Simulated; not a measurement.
# Cu(100) / 3 layers Ni(100) / Cu(100): conductance against the plane-wave cutoff

A convergence study of Cu(100) / 3 layers Ni(100) / Cu(100) over the plane-wave cutoff.

Calculated with an electronic-structure code; plane-wave DFT, PBE, PAW files, collinear spin; ballistic transport by layer matching (Landauer), zero bias.

## Step 1: Set-up

The cell holds 14 atoms: 11 Cu and 3 Ni. Cell: a = 2.556 Å, b = 2.556 Å, c = 24.906 Å, α = 90.0°, β = 90.0°, γ = 90.0°. It derives from Cu and Ni. Regions: lead, 11 atoms (11 Cu); films, 3 atoms (3 Ni). The structure is stacked along c, and the current runs across the ab planes.

## Step 2: Rung 1

This rung of a ladder sets the plane-wave cutoff to 150 eV, coarser than advised. Energies from -0.27 to 0.27 eV in steps of 0.036 eV cover the slope of the Fermi function at 300 K, so the program can form a conductance.

The input, input.yaml:

```yaml
crystal:
  lattice:
    - [2.5561627297, 0.0, 0.0]
    - [0.0, 2.5561627297, 0.0]
    - [0.0, 0.0, 24.905612968]
  atoms:
    - { symbol: Cu, position: [0.0, 0.0, 0.0362865994] }
    - { symbol: Cu, position: [0.5, 0.5, 0.1088597981] }
    - { symbol: Cu, position: [0.0, 0.0, 0.1814329969] }
    - { symbol: Cu, position: [0.5, 0.5, 0.2540061956] }
    - { symbol: Cu, position: [0.0, 0.0, 0.3265793944] }
    - { symbol: Ni, position: [0.5, 0.5, 0.3964817961], spin: 1.0 }
    - { symbol: Ni, position: [0.0, 0.0, 0.4637134006], spin: 1.0 }
    - { symbol: Ni, position: [0.5, 0.5, 0.5309450052], spin: 1.0 }
    - { symbol: Cu, position: [0.0, 0.0, 0.6008474069] }
    - { symbol: Cu, position: [0.5, 0.5, 0.6734206056] }
    - { symbol: Cu, position: [0.0, 0.0, 0.7459938044] }
    - { symbol: Cu, position: [0.5, 0.5, 0.8185670031] }
    - { symbol: Cu, position: [0.0, 0.0, 0.8911402019] }
    - { symbol: Cu, position: [0.5, 0.5, 0.9637134006] }
magnetization:
  spin_polarized: true
kpoints:
  mp_grid: { grid: [12, 12, 1] }
hamiltonian:
  xc: pbe
scf:
  occupations: { method: fermi_dirac, width: 0.1 }
output:
  transmission:
    leads: [[0, 1]]
    kmesh: [18, 18]
    e_range: [-0.27, 0.27]
    de: 0.036
basis:
  ecutwfc: 150
```

Command:

```sh
$ dft run input.yaml --threads 4 --pin off --max-ram 8192MiB --backend cpu --events-out ev --progress --plain --runs-dir out
```

Numbers of over 12 decimals in the logs are rounded to 6 here.

What it wrote:

```text
Warning: basis.ecutwfc = 150 eV is below the records' recommended 420 eV, and the density's cutoff is lower with it unless basis.ecutrho_ratio is high enough to keep the records' density cutoff: compare with a run at a higher cutoff
Warning: basis.ecutrho_ratio 4 (ecutrho = 600 eV, dense FFT grid 12×12×100): the grid does not resolve the core-correction charge of Ni (measure 0.25 e/Å^2.5), Cu (0.25); warned from 0.08. The energy and each atom's force then go with where the atoms sit on the grid: [figures from the program's tests cut] If this deck is also warned that a cutoff or its ratio is below what is recommended, mend that before anything be [...]
Engine: dft, x86_64-unknown-linux-gnu
Pseudopotentials: kind: paw
Pseudopotential: Cu, paw, valence charge 19, recommended cutoff 420 eV (normal), Cu.paw
Pseudopotential: Ni, paw, valence charge 18, recommended cutoff 420 eV (normal), Ni.paw
Functional definition: PBE
  parameter kappa = 0.804
  parameter beta = 0.066725
  exchange = pbe_x(kappa = kappa, mu = beta*pi^2/3)
  correlation = pbe_c(beta = beta)
Crystal: 14 atoms, lattice volume = 162.732 Å³
Basis set: ecut = 150 eV, 701 PW (Γ)
Bands: 160, of which v1, the nominal top of the filled ones, is band 132 counted from 1 (131 counted from 0)
Symmetry: 16 space group operations
Space group: P4/mmm (ITA 123), of the structure as read, at distance tolerance 5.5e-5 Å
Magnetic group: BNS 123.339 (UNI 999), of the structure as read, at distance tolerance 5.5e-5 Å
k-points: 28 of 144
Non-local potential: Cu, projectors of the file, l = 0: 3, l = 1: 2, l = 2: 3, l = 3: 1
Non-local potential: Ni, projectors of the file, l = 0: 3, l = 1: 2, l = 2: 3, l = 3: 1
PAW form: soft (Blöchl's): semilocal exchange-correlation on the pseudo side does not see the compensation charge
PAW one-centre angular grid: Cu, 590 points (default); XC on 64 Gauss nodes
PAW one-centre angular grid: Ni, 590 points (default); XC on 64 Gauss nodes
Initial density: superposition of atomic densities (chi_scale 0.1, normalization cell)
Starting moments: Σ|m| = 3 μB on 3 of 14 sites
Initial wavefunctions: pseudopotential atomic-orbital guess
Functional: x = pbe(κ = 0.804, μ = 0.219515), c = pbe(β = 0.066725)
SCF iter   1: F=—  HF=-89608.080005 eV  |F-HF|=—  |Δ(HF+E_count)|=         —  Δρ=5.69e-1 (↑5.69e-1 ↓5.04e-1)  dr2=1.03e3  dr2_m=5.87e0  M=0.072 μB ∫|m|=0.117 μB  β_m=0.30  ethr=3.10e-3  ⟨swp⟩=4.4  Hψ=25797  notcnv=0  defer=164
Mixer restart at iter 1: flushing history
preconditioner: auto → Kerker (q_TF=auto, 2.956 Å⁻¹)  [metal: Δε(μ)=0.013 eV  Ē_g=10.189 eV  σ=0.100 eV  W_gap=0.03  n_scr=74 (ndim 8)  ℏωp=35.8 eV  f_vac=0.069  D(μ)=5.88/eV (n_scr^D=40)]
spin=Collinear: Kerker preconditioning applied to the charge; magnetization (m = ρ↑ − ρ↓) channel mixes plain (no charge-response kernel on spin).
SCF iter   2: F=—  HF=-89182.986420 eV  |F-HF|=—  |Δ(HF+E_count)|=    4.25e2  Δρ=2.24e-1 (↑2.24e-1 ↓1.78e-1)  dr2=1.98e2  dr2_m=2.88e0  M=0.088 μB ∫|m|=0.110 μB  β_m=0.40  ethr=3.10e-3  ⟨swp⟩=3.1  Hψ=23468  notcnv=0  defer=755
SCF iter   3: F=—  HF=-89104.039384 eV  |F-HF|=—  |Δ(HF+E_count)|=    7.89e1  Δρ=6.19e-2 (↑2.90e-2 ↓6.19e-2)  dr2=2.42e1  dr2_m=6.06e-1  M=0.048 μB ∫|m|=0.059 μB  β_m=0.67  ethr=3.10e-3  ⟨swp⟩=3.0  Hψ=21313  notcnv=0  defer=908
SCF iter   4: F=—  HF=-89124.880846 eV  |F-HF|=—  |Δ(HF+E_count)|=    2.08e1  Δρ=5.55e-2 (↑4.37e-2 ↓5.55e-2)  dr2=7.54e1  dr2_m=8.45e-2  M=0.017 μB ∫|m|=0.022 μB  β_m=0.84  ethr=3.10e-3  ⟨swp⟩=2.0  Hψ=14994  notcnv=0  defer=959
SCF iter   5: F=—  HF=-89129.810834 eV  |F-HF|=—  |Δ(HF+E_count)|=    4.93e0  Δρ=2.43e-2 (↑2.22e-2 ↓2.43e-2)  dr2=5.12e1  dr2_m=2.06e-3  M=0.002 μB ∫|m|=0.005 μB  β_m=0.78  ethr=3.10e-3  ⟨swp⟩=2.0  Hψ=12215  notcnv=0  defer=992
SCF iter   6: F=—  HF=-89129.181743 eV  |F-HF|=—  |Δ(HF+E_count)|=   6.29e-1  Δρ=2.59e-2 (↑2.59e-2 ↓2.58e-2)  dr2=4.18e0  dr2_m=4.74e-5  M=-0.002 μB ∫|m|=0.006 μB  β_m=0.89  ethr=3.10e-3  ⟨swp⟩=2.0  Hψ=13254  notcnv=0  defer=1010
SCF iter   7: F=—  HF=-89128.885452 eV  |F-HF|=—  |Δ(HF+E_count)|=   2.96e-1  Δρ=1.02e-2 (↑1.02e-2 ↓1.01e-2)  dr2=1.70e0  dr2_m=6.54e-5  M=0.000 μB ∫|m|=0.002 μB  β_m=0.81  ethr=1.59e-3  ⟨swp⟩=1.9  Hψ=10532  notcnv=0  defer=1006
SCF iter   8: F=—  HF=-89128.768860 eV  |F-HF|=—  |Δ(HF+E_count)|=   1.17e-1  Δρ=4.51e-3 (↑4.51e-3 ↓4.51e-3)  dr2=5.93e-1  dr2_m=1.15e-5  M=0.000 μB ∫|m|=0.001 μB  β_m=0.74  ethr=6.47e-4  ⟨swp⟩=1.1  Hψ=8976  notcnv=0  defer=1006
SCF iter   9: F=—  HF=-89128.741203 eV  |F-HF|=—  |Δ(HF+E_count)|=   2.77e-2  Δρ=2.37e-3 (↑2.37e-3 ↓2.37e-3)  dr2=9.83e-2  dr2_m=1.81e-6  M=-0.000 μB ∫|m|=0.001 μB  β_m=0.76  ethr=2.25e-4  ⟨swp⟩=1.0  Hψ=9152  notcnv=0  defer=1006
SCF iter  10: F=—  HF=-89128.732632 eV  |F-HF|=—  |Δ(HF+E_count)|=   8.57e-3  Δρ=3.41e-4 (↑3.41e-4 ↓3.40e-4)  dr2=2.14e-3  dr2_m=2.29e-7  M=-0.000 μB ∫|m|=0.000 μB  β_m=0.88  ethr=3.74e-5  ⟨swp⟩=1.2  Hψ=10134  notcnv=0  defer=998
SCF iter  11: F=—  HF=-89128.732813 eV  |F-HF|=—  |Δ(HF+E_count)|=   1.82e-4  Δρ=1.30e-4 (↑1.30e-4 ↓1.28e-4)  dr2=2.72e-4  dr2_m=1.59e-8  M=0.000 μB ∫|m|=0.000 μB  β_m=0.94  ethr=8.12e-7  ⟨swp⟩=2.0  Hψ=10572  notcnv=0  defer=998
SCF iter  12: F=—  HF=-89128.732796 eV  |F-HF|=—  |Δ(HF+E_count)|=   1.72e-5  Δρ=7.07e-5 (↑7.07e-5 ↓7.07e-5)  dr2=6.55e-5  dr2_m=1.60e-9  M=0.000 μB ∫|m|=0.000 μB  β_m=0.97  ethr=1.03e-7  ⟨swp⟩=1.4  Hψ=9032  notcnv=0  defer=998
SCF iter  13: F=—  HF=-89128.732811 eV  |F-HF|=—  |Δ(HF+E_count)|=   1.45e-5  Δρ=3.05e-5 (↑3.05e-5 ↓3.05e-5)  dr2=2.43e-5  dr2_m=2.06e-12  M=0.000 μB ∫|m|=0.000 μB  β_m=0.99  ethr=2.49e-8  ⟨swp⟩=2.0  Hψ=10024  notcnv=0  defer=998
SCF iter  14: F=—  HF=-89128.732809 eV  |F-HF|=—  |Δ(HF+E_count)|=   1.72e-6  Δρ=2.18e-5 (↑2.18e-5 ↓2.18e-5)  dr2=3.46e-6  dr2_m=1.02e-11  M=0.000 μB ∫|m|=0.000 μB  β_m=0.99  ethr=9.24e-9  ⟨swp⟩=2.0  Hψ=10500  notcnv=0  defer=998
SCF iter  15: F=—  HF=-89128.732810 eV  |F-HF|=—  |Δ(HF+E_count)|=   7.81e-7  Δρ=5.30e-6 (↑5.30e-6 ↓5.29e-6)  dr2=5.59e-7  dr2_m=5.52e-12  M=0.000 μB ∫|m|=0.000 μB  β_m=0.94  ethr=1.32e-9  ⟨swp⟩=2.0  Hψ=12125  notcnv=0  defer=998
SCF iter  16: F=—  HF=-89128.732810 eV  |F-HF|=—  |Δ(HF+E_count)|=   3.54e-8  Δρ=1.70e-6 (↑1.69e-6 ↓1.70e-6)  dr2=9.81e-8  dr2_m=7.87e-13  M=0.000 μB ∫|m|=0.000 μB  β_m=0.97  ethr=2.12e-10  ⟨swp⟩=1.6  Hψ=9114  notcnv=0  defer=998
SCF iter  17: F=-89128.732810 eV  HF=-89128.732810 eV  |F-HF|=5.76e-8  |Δ(HF+E_count)|=   4.55e-9  Δρ=3.01e-6 (↑3.01e-6 ↓3.00e-6)  dr2=6.66e-8  dr2_m=2.61e-14  M=0.000 μB ∫|m|=0.000 μB  ethr=3.73e-11  ⟨swp⟩=6.5  Hψ=31391  notcnv=0
SCF 1 converged in 17 iterations: F = -89128.732810 eV  dr2 = 6.66e-8
  greatest PAW one-centre occupation: 1.148 electrons in one spin orbital (limit 2), on the Ni atom at site 7 (counted from 0), in its partial waves of l = 1
WARN: the starting moments were not kept: the SCF closed with an absolute magnetisation of 2.3e-7 μB, where they sum to 3 μB in size (3 sites). That is at most 0.1 of that sum. Measured as dr2_m measures the in/out step, that magnetisation stands 1.0e-14 eV from none, at or under the dr2_threshold of 1.0e-7 eV: it is no larger than a step whose dr2_m would equal this threshold. The system may hold no moment; this SCF [...]
transmission: 374 of 3740 steps passed
transmission: 748 of 3740 steps passed
[...]
transmission: 3740 of 3740 steps passed
SCF converged after 17 iterations
Magnetization: 0.0000 μB (131.5000 up, 131.5000 down)
Absolute magnetization: 0.0000 μB (∫|ρ↑−ρ↓|, with the PAW one-centre terms)
Spin contamination: 0.0000 ħ² per cell (⟨S²⟩ above its minimum at these occupations)
Per-site moments (μB) at R_I (Å): [(5.622595779754499e-10, 1.054417), (7.154522991121131e-10, 1.054417), (6.865043747982035e-10, 1.054417), (1.1443382865753453e-9, 1.054417), (1.441426391719085e-9, 1.035197), (5.4482779743759274e-8, 1.016354), (5.869272947606923e-8, 1.016354), (5.448277987344712e-8, 1.016354), (1.4414262658389097e-9, 1.035197), (1.144338145810737e-9, 1.054417), (6.865044791129983e-10, 1.054417), (7.154530507102328e-10, 1.054417), (5.62259978621951e-10, 1.054417), (9.71179465448967e-10, 1.054417)]
Free energy (F): -89128.732810 eV
Harris-Foulkes:  -89128.732810 eV  (|F-HF|=5.76e-8)
Internal energy: -89128.593580 eV  (E = F + TS)
E sigma→0 (E₀):  -89128.663195 eV
Entropy (-TS):   -0.139230 eV (-9.945 meV/atom)
Fermi energy:    16.509525 eV
--- Per-component energies (eV) ---
  E_band       = -6976.391685
  E_kinetic    = 5589.439095
  E_local      = -53637.754741  (includes V_loc(G=0)·N_el)
  E_nonlocal   = 7667.948479
  E_hartree    = 22809.522274
  E_xc         = -1375.937287
  E_vxc        = -1774.835659  (∫ρ·V_xc dr)
  E_paw        = -24830.964623  (= ΣΔE_a)
  E_vpaw       = -10433.002768  (= ΣTr[D̂ρ^β])
  E_aug_tail   = -7.232089  (compensation charges beyond the density's cutoff)
  E_ewald      = -45343.614688
  E_smearing   = -0.139230  (= −TS)
  E_closure    = -0.000000  (closes the sum)
  Σ components = -89128.732810   (vs F -89128.732810, Δ=0.00e0)
--- Band table (eV; the first three rows and the last of 56) ---
  k-point 0 ↑: bands = [... 128 lower, 12.8560, 12.9271, 13.6452, 13.6452, 14.7786, 15.3918, 15.4122, 18.0053, ... 24 higher]
  k-point 1 ↑: bands = [... 128 lower, 11.7318, 12.0354, 13.1889, 13.2377, 14.4794, 15.4245, 15.5464, 17.4572, ... 24 higher]
  k-point 2 ↑: bands = [... 128 lower, 12.2751, 12.3821, 13.8081, 14.0273, 14.8937, 15.5274, 16.1678, 16.3032, ... 24 higher]
  k-point 27 ↓: bands = [... 128 lower, 21.0166, 21.0166, 21.9986, 22.3734, 22.3734, 22.4868, 22.4868, 22.8983, ... 24 higher]
--- Transmission ---
  basis      : 21 plane waves across, 34 finite elements along
  points     : 55, standing for a mesh of 18 x 18
  filling    : by the input's occupations and mesh, since the crystals that have channels conduct as metals do. If one of these is a semiconductor, that mesh has misplaced its level
  energies   : 16 from -0.270000 to 0.270000 eV about the Fermi level, 0.036000 eV apart; the leads are filled to 0.000000 eV, and channels, transmission and decay are at 0.018000 eV
  crystal 0  : Cu1, at the sites [0, 1], period 1.8075 Å, over 19.88 Å; its Hamiltonian steps by up to 5.6 meV
    offset         : up to 0.0000 Å between an atom of the period and one for which it stands
    filled         : the energies don't show the level at which it is neutral, so that its conductances can be far off (widen output.transmission.e_range or lay more layers, and without a second SCF fill by fermi_dirac at their temperature on more k-points)
    channels       : 9.907407e-1 up, 9.907407e-1 down
    conductance    : 1.1642e15 S/m² at 300 K; may be off by some 0.0 % by where its bands' edges are placed, 9.3 % from the k-mesh
    slowest decay  : 0.0581 /Å at (0.5000, 0.0556)
  junction   : crystal 0 to crystal 0, -0.70 to 22.40 Å
    transmission   : 9.626605e-1 up, 9.626605e-1 down
    conductance    : 1.1380e15 S/m² at 300 K (1.1573e15 on every other point, 1.1381e15 on every other energy)
    error estimate : 0.0 % from the energy spacing and 0.0 % from band edges of the leads and from resonances (wavevectors taken as independent; lower de), 8.8 % from the k-mesh, 0.3 % from the steps of its leads' Hamiltonians or their offsets (lay more layers)
    resistance     : 1.9712e-5 Ω µm² beyond half of each lead's own
```

Run time: 47 s. Hardware: 4 threads of Intel Xeon Platinum 8488C (Sapphire Rapids), shared host; peak memory 0.83 GiB.

The column dr2 measures how far the density is from self-consistency, as an energy; F and HF (Harris–Foulkes) agree once it is small.

The run finished; it serves as a test, and its numbers are not taken as the result.

## Step 3: Rung 2

This rung of a ladder sets the plane-wave cutoff to 200 eV, coarser than advised.

input.yaml, as its differences from that of step 2:

```diff
@@ -35,2 +35,2 @@
 basis:
-  ecutwfc: 150
+  ecutwfc: 200
```

What it wrote:

```text
[...]
Crystal: 14 atoms, lattice volume = 162.732 Å³
Basis set: ecut = 200 eV, 1017 PW (Γ)
Bands: 160, of which v1, the nominal top of the filled ones, is band 132 counted from 1 (131 counted from 0)
Symmetry: 16 space group operations
[...]
k-points: 28 of 144
[...]
Starting moments: Σ|m| = 3 μB on 3 of 14 sites
[...]
SCF iter   1: F=—  HF=-90243.914980 eV  |F-HF|=—  |Δ(HF+E_count)|=         —  Δρ=2.40e-1 (↑2.40e-1 ↓2.31e-1)  dr2=2.35e2  dr2_m=5.90e-1  M=1.889 μB ∫|m|=2.066 μB  β_m=0.30  ethr=3.10e-3  ⟨swp⟩=4.7  Hψ=25675  notcnv=0  defer=73
[...]
SCF iter  23: F=-90181.613749 eV  HF=-90181.613749 eV  |F-HF|=4.14e-8  |Δ(HF+E_count)|=   2.05e-9  Δρ=1.98e-6 (↑5.68e-7 ↓1.98e-6)  dr2=4.23e-8  dr2_m=7.88e-10  M=1.227 μB ∫|m|=1.378 μB  ethr=1.86e-12  ⟨swp⟩=1.0  Hψ=22507  notcnv=0
SCF 1 converged in 23 iterations: F = -90181.613749 eV  dr2 = 4.23e-8
[...]
transmission: 418 of 4180 steps passed
transmission: 836 of 4180 steps passed
[...]
transmission: 4180 of 4180 steps passed
SCF converged after 23 iterations
Magnetization: 1.2267 μB (132.1134 up, 130.8866 down)
Absolute magnetization: 1.3791 μB (∫|ρ↑−ρ↓|, with the PAW one-centre terms)
[...]
Per-site moments (μB) at R_I (Å): [(0.0011093, 1.054417), (0.00128451, 1.054417), (0.000840658, 1.054417), (0.000946994, 1.054417), (-0.00368425, 1.035197), (0.389155, 1.016354), (0.499262, 1.016354), (0.389155, 1.016354), (-0.00368425, 1.035197), (0.000946994, 1.054417), (0.000840658, 1.054417), (0.00128451, 1.054417), (0.0011093, 1.054417), (0.000377575, 1.054417)]
Free energy (F): -90181.613749 eV
[...]
Internal energy: -90181.295260 eV  (E = F + TS)
E sigma→0 (E₀):  -90181.454505 eV
Entropy (-TS):   -0.318489 eV (-22.749 meV/atom)
Fermi energy:    15.891828 eV
[...]
--- Band table (eV; the first three rows and the last of 56) ---
  k-point 0 ↑: bands = [... 128 lower, 15.1105, 15.1105, 15.1714, 15.2527, 15.2527, 15.2790, 15.3370, 15.3917, ... 24 higher]
  k-point 1 ↑: bands = [... 128 lower, 15.0772, 15.2628, 15.2729, 15.3378, 15.3579, 15.4024, 15.4676, 15.5209, ... 24 higher]
  k-point 2 ↑: bands = [... 128 lower, 15.0808, 15.3055, 15.3583, 15.3830, 15.5684, 15.6586, 15.6812, 16.0927, ... 24 higher]
  k-point 27 ↓: bands = [... 128 lower, 19.2165, 19.2165, 19.4574, 19.4574, 20.5924, 20.5924, 20.6858, 20.6858, ... 24 higher]
--- Transmission ---
  basis      : 25 plane waves across, 38 finite elements along
  points     : 55, standing for a mesh of 18 x 18
[...]
filled         : 186.9 meV over the level at which it is neutral
    channels       : 9.537037e-1 up, 9.537037e-1 down
[...]
slowest decay  : 0.1374 /Å at (0.5000, 0.0000)
  junction   : crystal 0 to crystal 0, -0.70 to 22.40 Å
    transmission   : 7.664182e-1 up, 6.886096e-1 down
[...]
resistance     : 2.5978e-4 Ω µm² beyond half of each lead's own
```

The job ended after 48 s (4 threads; peak memory 0.9 GiB; 2.9 min of CPU time).

The run finished; it serves as a test, and its numbers are not taken as the result.

## Step 4: Rung 3

This rung of a ladder sets the plane-wave cutoff to 250 eV, coarser than advised.

input.yaml, as its differences from that of step 3:

```diff
@@ -35,2 +35,2 @@
 basis:
-  ecutwfc: 200
+  ecutwfc: 250
```

What it wrote:

```text
[...]
Crystal: 14 atoms, lattice volume = 162.732 Å³
Basis set: ecut = 250 eV, 1517 PW (Γ)
Bands: 160, of which v1, the nominal top of the filled ones, is band 132 counted from 1 (131 counted from 0)
Symmetry: 16 space group operations
[...]
k-points: 28 of 144
[...]
Starting moments: Σ|m| = 3 μB on 3 of 14 sites
[...]
SCF iter   1: F=—  HF=-90374.669321 eV  |F-HF|=—  |Δ(HF+E_count)|=         —  Δρ=1.77e-1 (↑1.67e-1 ↓1.77e-1)  dr2=3.20e2  dr2_m=4.18e0  M=0.403 μB ∫|m|=0.516 μB  β_m=0.30  ethr=3.10e-3  ⟨swp⟩=4.7  Hψ=25554  notcnv=0  defer=164
[...]
SCF iter  22: F=-90360.270347 eV  HF=-90360.270347 eV  |F-HF|=4.33e-8  |Δ(HF+E_count)|=   9.75e-9  Δρ=1.82e-6 (↑5.87e-7 ↓1.82e-6)  dr2=4.40e-8  dr2_m=8.66e-10  M=1.306 μB ∫|m|=1.606 μB  ethr=1.52e-11  ⟨swp⟩=6.6  Hψ=33595  notcnv=0
SCF 1 converged in 22 iterations: F = -90360.270347 eV  dr2 = 4.40e-8
[...]
transmission: 418 of 4180 steps passed
transmission: 836 of 4180 steps passed
[...]
transmission: 4180 of 4180 steps passed
SCF converged after 22 iterations
Magnetization: 1.3064 μB (132.1532 up, 130.8468 down)
Absolute magnetization: 1.6101 μB (∫|ρ↑−ρ↓|, with the PAW one-centre terms)
[...]
Per-site moments (μB) at R_I (Å): [(-0.00108555, 1.054417), (-0.00108686, 1.054417), (-0.00129276, 1.054417), (-0.00443096, 1.054417), (-0.00453412, 1.035197), (0.432599, 1.016354), (0.569088, 1.016354), (0.432599, 1.016354), (-0.00453412, 1.035197), (-0.00443096, 1.054417), (-0.00129276, 1.054417), (-0.00108686, 1.054417), (-0.00108555, 1.054417), (-0.0012538, 1.054417)]
Free energy (F): -90360.270347 eV
[...]
Internal energy: -90359.991384 eV  (E = F + TS)
E sigma→0 (E₀):  -90360.130866 eV
Entropy (-TS):   -0.278963 eV (-19.926 meV/atom)
Fermi energy:    16.648679 eV
[...]
--- Band table (eV; the first three rows and the last of 56) ---
  k-point 0 ↑: bands = [... 128 lower, 15.4916, 15.6134, 15.6134, 15.6587, 15.7260, 15.9777, 16.1166, 16.1340, ... 24 higher]
  k-point 1 ↑: bands = [... 128 lower, 15.3746, 15.6251, 15.6951, 15.8153, 15.9165, 16.0915, 16.1245, 16.1290, ... 24 higher]
  k-point 2 ↑: bands = [... 128 lower, 15.3932, 15.5009, 15.7412, 15.7500, 15.8344, 16.0971, 16.2045, 16.7590, ... 24 higher]
  k-point 27 ↓: bands = [... 128 lower, 19.1065, 19.1065, 19.1746, 19.1746, 20.5541, 20.5541, 20.5704, 20.5704, ... 24 higher]
--- Transmission ---
  basis      : 37 plane waves across, 38 finite elements along
  points     : 55, standing for a mesh of 18 x 18
[...]
filled         : 109.2 meV over the level at which it is neutral
    channels       : 9.290123e-1 up, 9.290123e-1 down
[...]
slowest decay  : 0.1023 /Å at (0.4444, 0.3889)
  junction   : crystal 0 to crystal 0, -0.70 to 22.40 Å
    transmission   : 7.443128e-1 up, 6.082037e-1 down
[...]
resistance     : 2.8844e-4 Ω µm² beyond half of each lead's own
```

The job ended after 62 s (4 threads; peak memory 1 GiB; 3.6 min of CPU time).

The run finished; it serves as a test, and its numbers are not taken as the result.

(Continued in part 2 of 2.)

[Logs are printed without paths, hosts, clocks, repeated set-up lines and the standing remarks that a program may print on its own settings, such as how far it seeks lower states.]

[Hosts, paths, dates, database ids (printed as entryN), source tags and the programs' standing remarks are cut or masked in the printed files.]
